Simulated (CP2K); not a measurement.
Two runs for the C K edge of pyridinium. Run A: CP2K XAS_TDP, all-electron GAPW, PBEh(45%), aug-cc-pVDZ, TDA, no relativity. Run B differs in one setting.

First lines with a strength over 0.0015. A:

```
                              atom  energy (eV)  states  strength, one atom
          C1 (bonded to 2 C and H)       280.54       1              0.0574
                                         286.28       1              0.0109
                                         287.11       1              0.0097
                                         287.45       1              0.0140
                                         288.18       1              0.0020
 C2 (bonded to 2 C and H), 2 alike       281.33       1              0.0511
                                         282.13       1              0.0025
                                         285.79       1              0.0102
                                         286.70       1              0.0089
                                         287.24       1              0.0118
C3 (bonded to C, N and H), 2 alike       281.66       1              0.0580
                                         284.43       1              0.0030
                                         286.59       1              0.0166
                                         288.06       1              0.0076
                                         288.79       1              0.0125
```

B:

```
                              atom  energy (eV)  states  strength, one atom
          C1 (bonded to 2 C and H)       275.04       1              0.0431
                                         280.27       1              0.0093
                                         280.51       1              0.0160
                                         280.81       1              0.0016
                                         281.33       1              0.0028
 C2 (bonded to 2 C and H), 2 alike       275.44       1              0.0122
                                         275.89       1              0.0284
                                         279.07       1              0.0016
                                         280.01       1              0.0081
                                         280.32       1              0.0143
C3 (bonded to C, N and H), 2 alike       276.18       1              0.0413
                                         277.70       1              0.0072
                                         280.03       1              0.0069
                                         281.46       1              0.0051
                                         281.61       1              0.0023
```

Which was it: GW2X switched on, the basis, scalar relativity switched on, the functional?

The functional (functional from PBEh(45%) to PBE0; the lines alone don't name the new value). A functional moves all lines by electronvolts and changes their spacings and strengths. Against PBEh(45%) in aug-cc-pVDZ, the leading lines move by -5.50 eV (C1, to 275.04), -5.89 eV (C2, to 275.44) and -5.48 eV (C3, to 276.18); the strength of C1's goes from 0.0574 to 0.0431. The next line of C1 over the strength cut lies 5.23 eV higher, against 5.74.

What the underlying runs cost (CP2K, core-level spectrum, C5H6N, 12 atoms, charge +1, basis aug-cc-pVDZ), all on 4 threads of Arm Neoverse V1, shared host:

| level | wall time |
| --- | --- |
| PBEh(45%), all-electron | 55 s |
| PBE0, all-electron | 54 s |

[Banner, clock and machine lines of the logs are left out without a mark of their own.]

[Logs are printed without paths, hosts, clocks, repeated set-up lines and the standing remarks that a program may print on its own settings, such as how far it seeks lower states.]

[Hosts, paths, dates, database ids (printed as entryN), source tags and the programs' standing remarks are cut or masked in the printed files.]
